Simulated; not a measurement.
# What In2O (model cell, started as cuprite) distorts into, part 2 of 2

Aim: this structure of In2O (model cell, started as cuprite) is to be tested for unstable modes, and one is followed downhill.

DFT PBEsol, scalar-relativistic, plane waves, PAW.

So far, highest frequency on the path or at a solved wavevector (cm⁻¹): step 2 (phonons on a q mesh) 348. Also lowest frequency on the path (cm⁻¹): step 2 -209.

The structure was built from a prototype and need not be the compound's stable phase.

### Step 5. Energy along the mode, all amplitudes (two of the runs are shown above)

An imaginary frequency means negative curvature, so the energy should fall and then rise again as anharmonic terms take over.

This step gave:

```yaml
depth_at_the_lowest_point_sampled: 3.536 meV/atom
largest_atomic_shift_at_that_point: 0.14 Å
```

Energy from the parent against largest atomic shift:

| largest atomic shift (Å) | energy from the parent (meV/atom) |
| --- | --- |
| 0.000 | 0 |
| 0.040 | -0.468 |
| 0.080 | -1.63 |
| 0.140 | -3.54 |
| 0.220 | -1.75 |
| 0.320 | 17.0 |

Displacement at unit largest shift by atom:

```csv
atom,x (Å),y (Å),z (Å),size
O1,0.000,0.817,0.576,1.000
O2,0.000,-0.817,-0.576,1.000
O3,0.000,0.576,0.817,1.000
O4,0.000,-0.576,-0.817,1.000
In5,0.000,0.029,-0.029,0.041
In6,0.000,-0.029,0.029,0.041
In7,0.000,-0.166,-0.166,0.235
In8,0.000,0.166,0.166,0.235
In9,0.000,-0.166,-0.166,0.235
In10,0.000,0.166,0.166,0.235
In11,0.000,0.029,-0.029,0.041
In12,0.000,-0.029,0.029,0.041
```

The lowest of the steps tried is at 0.14 Å, 3.54 meV/atom below the parent; the bottom of the well need not coincide with a step.

### Step 6. Relaxing from the distorted cell

Starting from the lowest point found, all atoms and the cell are let go, so that strain and other modes of the same symmetry can join in.

input.yaml

```yaml
crystal:
  lattice:
    - [-5.0239327562, 0.0, 0.0]
    - [0.0, -5.0239327562, -5.0239327562]
    - [0.0, -5.0239327562, 5.0239327562]
  atoms:
    - { symbol: O, position: [0.0, 0.9805832435, -0.0033561412] }
    - { symbol: O, position: [0.0, 0.5194167565, 0.5033561412] }
    - { symbol: O, position: [0.5, -0.0194167565, 0.5033561412] }
    - { symbol: O, position: [0.5, 0.5194167565, -0.0033561412] }
    - { symbol: In, position: [0.75, 0.25, 0.4992026747] }
    - { symbol: In, position: [0.75, 0.75, 0.0007973253] }
    - { symbol: In, position: [0.25, 0.0046128785, 0.25] }
    - { symbol: In, position: [0.25, 0.4953871215, 0.75] }
    - { symbol: In, position: [0.25, 0.0046128785, 0.75] }
    - { symbol: In, position: [0.25, 0.4953871215, 0.25] }
    - { symbol: In, position: [0.75, 0.75, 0.4992026747] }
    - { symbol: In, position: [0.75, 0.25, 0.0007973253] }
kpoints:
  mp_grid: { grid: [8, 6, 6] }
hamiltonian:
  xc: pbesol
scf:
  occupations: { method: methfessel_paxton, width: 0.2 }
output:
  forces: true
  stress: true
  eigenvalues: true
relax:
  adjacent_minimum: "off"
  f_tol: 0.002
  max_steps: 120
  cell: { stress_tol: 0.03 }
```

Launch:

```bash
$ dft run input.yaml --threads 8 --pin off --max-ram 14336MiB --backend cpu --events-out ev --progress --plain --runs-dir out
```

Numbers of over 12 decimals in the logs are rounded to 6 here.

Log:

```text
[...]
Crystal: 12 atoms, lattice volume = 253.607 Å³
Basis set: ecut = 420 eV, 4981 PW (Γ), exchange–correlation on 72×96×96 points (8 copies of the dense FFT grid, shifted against one another)
Bands: 77, of which v1, the nominal top of the filled ones, is band 64 counted from 1 (63 counted from 0)
Symmetry: 4 space group operations
[...]
k-points: 80 of 288 (time reversal used)
[...]
SCF iter   1: F=—  HF=-46440.276797 eV  |F-HF|=—  |Δ(HF+E_count)|=         —  Δρ=1.20e-2  dr2=3.17e-1  ethr=1.77e-3  ⟨swp⟩=7.1  Hψ=22773  notcnv=0
[...]
SCF iter   8: F=-46440.205215 eV  HF=-46440.205215 eV  |F-HF|=9.03e-9  |Δ(HF+E_count)|=   3.54e-8  S|Δr|=    0.00e0  Δρ=2.50e-6  dr2=2.04e-8  ethr=7.81e-11  ⟨swp⟩=10.4  Hψ=25589  notcnv=0
SCF 1 converged in 8 iterations: F = -46440.205215 eV  dr2 = 2.04e-8
[...]
relax step   1: F+E_penalty+E_count = -46440.20521495 eV  Δ(F+E_penalty+E_count) = +0.000e0 eV  max|allowed force component| = 2.354e-1 eV/Å  Δτ_max = 0.0000 Å  P = +0.642 GPa  Ω = 253.607 Å³  (8 SCF iters, dr2 threshold 1.00e-7 eV, accepted)
Crystal: 12 atoms, lattice volume = 253.469 Å³
Basis set: ecut = 420 eV, 4989 PW (Γ), exchange–correlation on 72×96×96 points (8 copies of the dense FFT grid, shifted against one another)
[...]
SCF iter   8: F=-46440.492013 eV  HF=-46440.492013 eV  |F-HF|=1.46e-11  |Δ(HF+E_count)|=   1.63e-7  S|Δr|=    0.00e0  Δρ=5.19e-6  dr2=1.09e-7  ethr=9.37e-10  ⟨swp⟩=7.9  Hψ=23652  notcnv=0
SCF 2 converged in 8 iterations: F = -46440.492013 eV  dr2 = 1.09e-7
[...]
relax step   2: F+E_penalty+E_count = -46440.49201294 eV  Δ(F+E_penalty+E_count) = -2.868e-1 eV  max|allowed force component| = 4.982e-1 eV/Å  Δτ_max = 0.1744 Å  P = +0.411 GPa  Ω = 253.469 Å³  energy of the carried Pulay correction = +2.175e-4 eV  (8 SCF iters, dr2 threshold 1.20e-6 eV, accepted)
Crystal: 12 atoms, lattice volume = 250.989 Å³
Basis set: ecut = 420 eV, 4921 PW (Γ), exchange–correlation on 72×96×96 points (8 copies of the dense FFT grid, shifted against one another)
[...]
SCF iter   8: F=-46440.859305 eV  HF=-46440.859305 eV  |F-HF|=7.02e-8  |Δ(HF+E_count)|=   6.87e-7  S|Δr|=    0.00e0  Δρ=1.00e-5  dr2=4.92e-7  ethr=9.37e-10  ⟨swp⟩=10.2  Hψ=26046  notcnv=0
SCF 3 converged in 8 iterations: F = -46440.859305 eV  dr2 = 4.92e-7
relax step   3: F+E_penalty+E_count = -46440.85930520 eV  Δ(F+E_penalty+E_count) = -3.673e-1 eV  max|allowed force component| = 7.858e-1 eV/Å  Δτ_max = 0.1949 Å  P = +1.739 GPa  Ω = 250.989 Å³  energy of the carried Pulay correction = +4.143e-3 eV  (8 SCF iters, dr2 threshold 1.20e-6 eV, accepted)
[... from here on, the SCF cycles and remarks between the steps are left out ...]
relax step   4: F+E_penalty+E_count = -46441.12139284 eV  Δ(F+E_penalty+E_count) = -2.621e-1 eV  max|allowed force component| = 2.341e0 eV/Å  Δτ_max = 0.1970 Å  P = +2.556 GPa  Ω = 254.186 Å³  energy of the carried Pulay correction = -9.110e-4 eV  (8 SCF iters, dr2 threshold 1.20e-6 eV, accepted)
relax step   5: F+E_penalty+E_count = -46442.02460154 eV  Δ(F+E_penalty+E_count) = -9.032e-1 eV  max|allowed force component| = 4.015e-1 eV/Å  Δτ_max = 0.1946 Å  P = +0.325 GPa  Ω = 260.611 Å³  energy of the carried Pulay correction = -1.088e-2 eV  (7 SCF iters, dr2 threshold 1.20e-6 eV, accepted)
relax step   6: F+E_penalty+E_count = -46442.19585803 eV  Δ(F+E_penalty+E_count) = -1.713e-1 eV  max|allowed force component| = 1.380e-1 eV/Å  Δτ_max = 0.0982 Å  P = -0.372 GPa  Ω = 260.990 Å³  energy of the carried Pulay correction = -1.146e-2 eV  (7 SCF iters, dr2 threshold 1.20e-6 eV, accepted)
relax step   7: F+E_penalty+E_count = -46442.26797473 eV  Δ(F+E_penalty+E_count) = -7.212e-2 eV  max|allowed force component| = 1.544e-1 eV/Å  Δτ_max = 0.0858 Å  P = -0.398 GPa  Ω = 259.161 Å³  energy of the carried Pulay correction = -8.649e-3 eV  (8 SCF iters, dr2 threshold 1.20e-6 eV, accepted)
relax step   8: F+E_penalty+E_count = -46442.30255194 eV  Δ(F+E_penalty+E_count) = -3.458e-2 eV  max|allowed force component| = 1.413e-1 eV/Å  Δτ_max = 0.0978 Å  P = +0.343 GPa  Ω = 255.575 Å³  energy of the carried Pulay correction = -3.085e-3 eV  (8 SCF iters, dr2 threshold 1.20e-6 eV, accepted)
relax step   9: F+E_penalty+E_count = -46442.31132912 eV  Δ(F+E_penalty+E_count) = -8.777e-3 eV  max|allowed force component| = 3.475e-2 eV/Å  Δτ_max = 0.0370 Å  P = -0.425 GPa  Ω = 258.032 Å³  energy of the carried Pulay correction = -6.906e-3 eV  (7 SCF iters, dr2 threshold 1.20e-6 eV, accepted)
relax step  10: F+E_penalty+E_count = -46442.31724575 eV  Δ(F+E_penalty+E_count) = -5.917e-3 eV  max|allowed force component| = 3.813e-3 eV/Å  Δτ_max = 0.0144 Å  P = +0.007 GPa  Ω = 256.822 Å³  energy of the carried Pulay correction = -5.029e-3 eV  (5 SCF iters, dr2 threshold 1.09e-6 eV, accepted)
relax step  11: F+E_penalty+E_count = -46442.31700261 eV  Δ(F+E_penalty+E_count) = +2.431e-4 eV  max|allowed force component| = 1.559e-3 eV/Å  Δτ_max = 0.0040 Å  P = -0.009 GPa  Ω = 257.033 Å³  energy of the carried Pulay correction = -5.358e-3 eV  (8 SCF iters, dr2 threshold 2.39e-9 eV, accepted)
relax step  12: F+E_penalty+E_count = -46442.36209664 eV  Δ(F+E_penalty+E_count) = -4.509e-2 eV  max|allowed force component| = 2.995e-3 eV/Å  Δτ_max = 0.0000 Å  P = +0.195 GPa  Ω = 257.033 Å³  stress off target by 5.25e-1 GPa  SCF on the basis re-selected at this cell (its energy is not comparable with the rows above)  (8 SCF iters)
relax step  13: F+E_penalty+E_count = -46442.37021371 eV  Δ(F+E_penalty+E_count) = -8.117e-3 eV  max|allowed force component| = 1.262e-2 eV/Å  Δτ_max = 0.0195 Å  P = -0.017 GPa  Ω = 257.870 Å³  energy of the carried Pulay correction = -1.429e-3 eV  (6 SCF iters, dr2 threshold 6.90e-7 eV, accepted)
relax step  14: F+E_penalty+E_count = -46442.37224304 eV  Δ(F+E_penalty+E_count) = -2.029e-3 eV  max|allowed force component| = 1.592e-2 eV/Å  Δτ_max = 0.0137 Å  P = +0.018 GPa  Ω = 256.963 Å³  energy of the carried Pulay correction = +5.230e-5 eV  (8 SCF iters, dr2 threshold 2.62e-8 eV, accepted)
relax step  15: F+E_penalty+E_count = -46442.37212398 eV  Δ(F+E_penalty+E_count) = +1.191e-4 eV  max|allowed force component| = 4.262e-4 eV/Å  Δτ_max = 0.0048 Å  P = +0.000 GPa  Ω = 257.196 Å³  energy of the carried Pulay correction = -3.233e-4 eV  (6 SCF iters, dr2 threshold 1.58e-8 eV, accepted)
relax step  16: F+E_penalty+E_count = -46442.37483984 eV  Δ(F+E_penalty+E_count) = -2.716e-3 eV  max|allowed force component| = 3.847e-4 eV/Å  Δτ_max = 0.0000 Å  P = +0.011 GPa  Ω = 257.196 Å³  stress off target by 8.69e-2 GPa  SCF on the basis re-selected at this cell (its energy is not comparable with the rows above)  (7 SCF iters)
relax step  17: F+E_penalty+E_count = -46442.37579392 eV  Δ(F+E_penalty+E_count) = -9.541e-4 eV  max|allowed force component| = 1.961e-3 eV/Å  Δτ_max = 0.0071 Å  P = +0.009 GPa  Ω = 256.946 Å³  energy of the carried Pulay correction = +3.900e-4 eV  (7 SCF iters, dr2 threshold 1.89e-8 eV, accepted)
relax step  18: F+E_penalty+E_count = -46442.37556539 eV  Δ(F+E_penalty+E_count) = +2.285e-4 eV  max|allowed force component| = 1.576e-2 eV/Å  Δτ_max = 0.0039 Å  P = -0.031 GPa  Ω = 257.036 Å³  energy of the carried Pulay correction = +2.582e-4 eV  (9 SCF iters, rejected (line search))
relax step  19: F+E_penalty+E_count = -46442.37581515 eV  Δ(F+E_penalty+E_count) = -2.124e-5 eV  max|allowed force component| = 5.164e-4 eV/Å  Δτ_max = 0.0010 Å  P = -0.001 GPa  Ω = 256.946 Å³  energy of the carried Pulay correction = +3.952e-4 eV  (9 SCF iters, accepted)
[...]
SCF iter   5: F=-46442.375528 eV  HF=-46442.375528 eV  |F-HF|=7.28e-12  |Δ(HF+E_count)|=  6.55e-11  S|Δr|=    0.00e0  Δρ=5.31e-8  dr2=7.13e-12  ethr=1.00e-12  ⟨swp⟩=4.0  Hψ=18360  notcnv=0
SCF 20 converged in 5 iterations: F = -46442.375528 eV  dr2 = 7.13e-12
relax step  20: F+E_penalty+E_count = -46442.37552781 eV  Δ(F+E_penalty+E_count) = +2.873e-4 eV  max|allowed force component| = 5.753e-4 eV/Å  Δτ_max = 0.0000 Å  P = -0.001 GPa  Ω = 256.946 Å³  stress off target by 1.86e-2 GPa  SCF on the basis re-selected at this cell (its energy is not comparable with the rows above)  (5 SCF iters)
basis re-selected at this cell: Δ(F+E_penalty+E_count) = +2.873e-4 eV, ΔP = +0.000 GPa vs the last step (what re-selecting the basis moved, of the pressure what is left beyond the Pulay correction that the steps carried, after the strain that the cell walked since its last selection, with what the two solves' SCF thresholds leave and, on support functions, any second-order correction that the steps lacked; it is no m [...]
SCF converged after 5 iterations
[...]
Free energy (F): -46442.375528 eV
[...]
Internal energy: -46442.373281 eV  (E = F + TS)
E sigma→0 (E₀):  -46442.374966 eV
Entropy (-TS):   -0.002247 eV (-0.187 meV/atom)
Fermi energy:    8.737460 eV
Step filling:    the computed levels leave a gap of 0.0056 eV = 0.0 smearing widths at the electron count; against every level under it full and every level over it empty, smearing changes F+E_penalty+E_count by -1.732 meV and its σ→0 estimate by -1.170 meV
[...]
--- Forces (eV/Å), atoms counted from 1 ---
  atom   1  O     -0.00034644    -0.00003157     0.00002198
  atom   2  O     -0.00034644     0.00003157    -0.00002198
  atom   3  O      0.00034644     0.00002198    -0.00003157
  atom   4  O      0.00034644    -0.00002198     0.00003157
  atom   5  In    -0.00000000     0.00002432    -0.00002432
  atom   6  In     0.00000000     0.00000343    -0.00000343
  atom   7  In    -0.00000000     0.00057535     0.00057535
  atom   8  In     0.00000000    -0.00054387    -0.00054387
  atom   9  In    -0.00000000     0.00054387     0.00054387
  atom  10  In     0.00000000    -0.00057535    -0.00057535
  atom  11  In     0.00000000    -0.00000343     0.00000343
  atom  12  In     0.00000000    -0.00002432     0.00002432
  max |Σ_I F_I| component: 6.96e-18 eV/Å
--- Stress (GPa, compression-positive) ---
        0.018575      -0.000000       0.000000
       -0.000000      -0.010743      -0.004348
        0.000000      -0.004348      -0.010743
  P = ⅓ Tr σ = -0.0010 GPa (-0.010 kbar)
--- Band table (eV; the first three rows and the last of 80) ---
  k-point 0: bands = [... 60 lower, 6.8941, 7.1133, 7.5454, 8.1270, 8.7785, 9.8072, 10.4429, 10.6922, ... 9 higher]
  k-point 1: bands = [... 60 lower, 6.9629, 7.2185, 7.5459, 8.1495, 8.4355, 10.0579, 10.2348, 10.3987, ... 9 higher]
  k-point 2: bands = [... 60 lower, 7.1940, 7.3911, 7.4498, 7.5241, 9.1058, 9.4015, 9.4352, 10.7522, ... 9 higher]
  k-point 79: bands = [... 60 lower, 7.3241, 7.3241, 8.6997, 8.6997, 10.1912, 10.1913, 10.7871, 10.7871, ... 9 higher]
--- Relaxed structure (17 steps of the walk, 16 accepted, 3 SCFs on fresh bases) ---
  F+E_penalty+E_count = -46442.37552781 eV   max|allowed force component| = 5.753e-4 eV/Å   (the final SCF, on the basis selected at the relaxed cell)
  cell:  # Å, volume = 256.9456 Å³
    - [-5.616824, 0, 0]
    - [0, -5.041381, -5.041381]
    - [0, -4.537022, 4.537022]
  atoms:
    - { symbol: O, position: [0.082365, 0.923433, -6.36297225131699e-7] }
    - { symbol: O, position: [0.082365, 0.576567, 0.500001] }
    - { symbol: O, position: [0.417635, -0.076567, 0.500001] }
    - { symbol: O, position: [0.417635, 0.576567, -6.36297225131699e-7] }
    - { symbol: In, position: [0.75, 0.25, 0.500001] }
    - { symbol: In, position: [0.75, 0.750000, 9.986270722017743e-7] }
    - { symbol: In, position: [0.25, 0.054843, 0.250000] }
    - { symbol: In, position: [0.25, 0.445157, 0.750000] }
    - { symbol: In, position: [0.25, 0.054843, 0.750000] }
    - { symbol: In, position: [0.25, 0.445157, 0.250000] }
    - { symbol: In, position: [0.75, 0.750000, 0.499999] }
    - { symbol: In, position: [0.75, 0.250000, -1.2355119705931283e-6] }
```

The job ended after 4.3 min (8 threads of Intel Xeon Platinum 8488C (Sapphire Rapids), shared host; peak memory 2 GiB).

The steps of the relaxation:

```csv
step,energy less that of the first step (eV),largest force component (eV/Å),pressure (GPa),volume (Å³)
1,0.0000,0.2354,0.64,253.61
2,-0.2868,0.4982,0.41,253.47
3,-0.6541,0.7858,1.74,250.99
4,-0.9162,2.3409,2.56,254.19
5,-1.8194,0.4015,0.32,260.61
6,-1.9906,0.1380,-0.37,260.99
7,-2.0628,0.1544,-0.40,259.16
8,-2.0973,0.1413,0.34,255.57
9,-2.1061,0.0348,-0.43,258.03
10,-2.1120,0.0038,0.01,256.82
11,-2.1118,0.0016,-0.01,257.03
12*,-2.1569,0.0030,0.20,257.03
13,-2.1650,0.0126,-0.02,257.87
14,-2.1670,0.0159,0.02,256.96
15,-2.1669,0.0004,0.00,257.20
16*,-2.1696,0.0004,0.01,257.20
17,-2.1706,0.0020,0.01,256.95
18,-2.1704,0.0158,-0.03,257.04
19,-2.1706,0.0005,0.00,256.95
20*,-2.1703,0.0006,0.00,256.95
```

Relaxation steps marked * repeat the geometry before them on a plane-wave basis chosen anew for their cell, so energy and pressure can jump there. Relaxation step 18 was tried and not accepted.

Forces are held to the 4 operations that the run works with; a distortion that breaks them can't arise in this run.

| cell as run | before | after | change |
| --- | --- | --- | --- |
| a (Å) | 5.024 | 5.617 | +11.8 % |
| b (Å) | 7.105 | 7.130 | +0.3 % |
| c (Å) | 7.105 | 6.416 | -9.7 % |
| volume (Å³/atom) | 21.13 | 21.41 | +1.3 % |

The atoms that moved most (Å, as changes of fractional coordinates times the final cell):

```
atom      dx      dy      dz  length
  O4   0.463  -0.303  -0.273   0.617
  O3   0.463   0.303   0.273   0.617
  O2  -0.463  -0.273  -0.303   0.617
  O1  -0.463   0.273   0.303   0.617
In10   0.000   0.253   0.253   0.358
 In7   0.000  -0.253  -0.253   0.358
 In9   0.000  -0.253  -0.253   0.358
 In8   0.000   0.253   0.253   0.358
```

The relaxed structure:

```
O In
1.0
    -5.61682    0.00000    0.00000
     0.00000   -5.04138   -5.04138
     0.00000   -4.53702    4.53702
O In
4 8
Direct
  0.08237 0.92343 0.00000
  0.08237 0.57657 0.50000
  0.41763 0.92343 0.50000
  0.41763 0.57657 0.00000
  0.75000 0.25000 0.50000
  0.75000 0.75000 0.00000
  0.25000 0.05484 0.25000
  0.25000 0.44516 0.75000
  0.25000 0.05484 0.75000
  0.25000 0.44516 0.25000
  0.75000 0.75000 0.50000
  0.75000 0.25000 0.00000
```

This step gave:

```
pressure        : -9.70e-4 GPa
volume per atom : 21.41 Å³
```

The distorted start has space group P222; the relaxation ends in Pccm.

### Step 7. The phases reached

The phases reached along the modes that were followed are set side by side.

Energies are those of the first relaxation, on the mesh of the frozen mode; space group, volume and gap are those of the last relaxation. Phases, by row:

```
                mode frozen in  space group  energy from parent (meV/atom)  volume (Å³/atom)  gap on mesh (eV)  lowest zone-centre optical mode (cm⁻¹)  largest shift (Å)
                        parent        Pn-3m                              0             21.13                 0                                       –                  –
   q = (0, 0, -0.5), 209i cm⁻¹       P4_122                         -137.2             21.44                 0                                       –              0.601
   q = (0, 0, -0.5), 209i cm⁻¹       P4_322                         -137.2             21.44                 0                                       –              0.601
   q = (0, 0, -0.5), 209i cm⁻¹         Pmma                         -389.4             19.07                 0                                    13.8              1.397
q = (0, -0.5, -0.5), 152i cm⁻¹       P4_222                         -183.9             20.31                 0                                       –              0.628
q = (0, -0.5, -0.5), 152i cm⁻¹         Pccm                         -184.3             21.41                 0                                       –              0.716
q = (0, -0.5, -0.5), 152i cm⁻¹         Pccm                         -184.3             21.41                 0                                       –              0.716
```

### Step 8. Outcome

```yaml
unstable_mode_of_the_parent: q = (0, -0.5, -0.5), 152i cm⁻¹
depth_at_the_lowest_point_sampled: 3.54 meV/atom
largest_atomic_shift_at_that_point: 0.14 Å
space_group_reached_within_0p01_a: Pccm
energy_gained_over_the_parent_first_relaxation_on_the_mesh_of_the_frozen_mode: 184 meV/atom
volume_per_atom_phase_reached: 21.4 Å³
```

**Reading.** Along this mode the structure falls into Pccm, 184 meV/atom below the parent. At the parent's cell the well is 3.536 meV/atom deep on the steps tried, with its lowest point at a shift of 0.14 Å. Relaxing atoms and cell changes the gain by +180.72 meV/atom against the lowest step (energies at zero smearing). Most of the total comes from this relaxation. The modes of the phase reached were not computed on this path. Of the 6 patterns followed to their end from this parent, this one ends 205 meV/atom above the lowest, Pmma. Another end point lies within 1 meV/atom; how such a difference moves with mesh and cutoff was not tested. Each path keeps the symmetry of its pattern, so a lower phase may lie along a pattern not tried. With no gap, or one that is small against the smearing, the frequencies hang on the k mesh and the smearing, most of all near Kohn anomalies. A phonon run warned that its eigensolver left some bands unconverged in a pass. The starting cell was built on a prototype and not taken from a measurement, so the phase need not exist.

[Logs are printed without paths, hosts, clocks, repeated set-up lines and the standing remarks that a program may print on its own settings, such as how far it seeks lower states.]

[Hosts, paths, dates, database ids (printed as entryN), source tags and the programs' standing remarks are cut or masked in the printed files.]
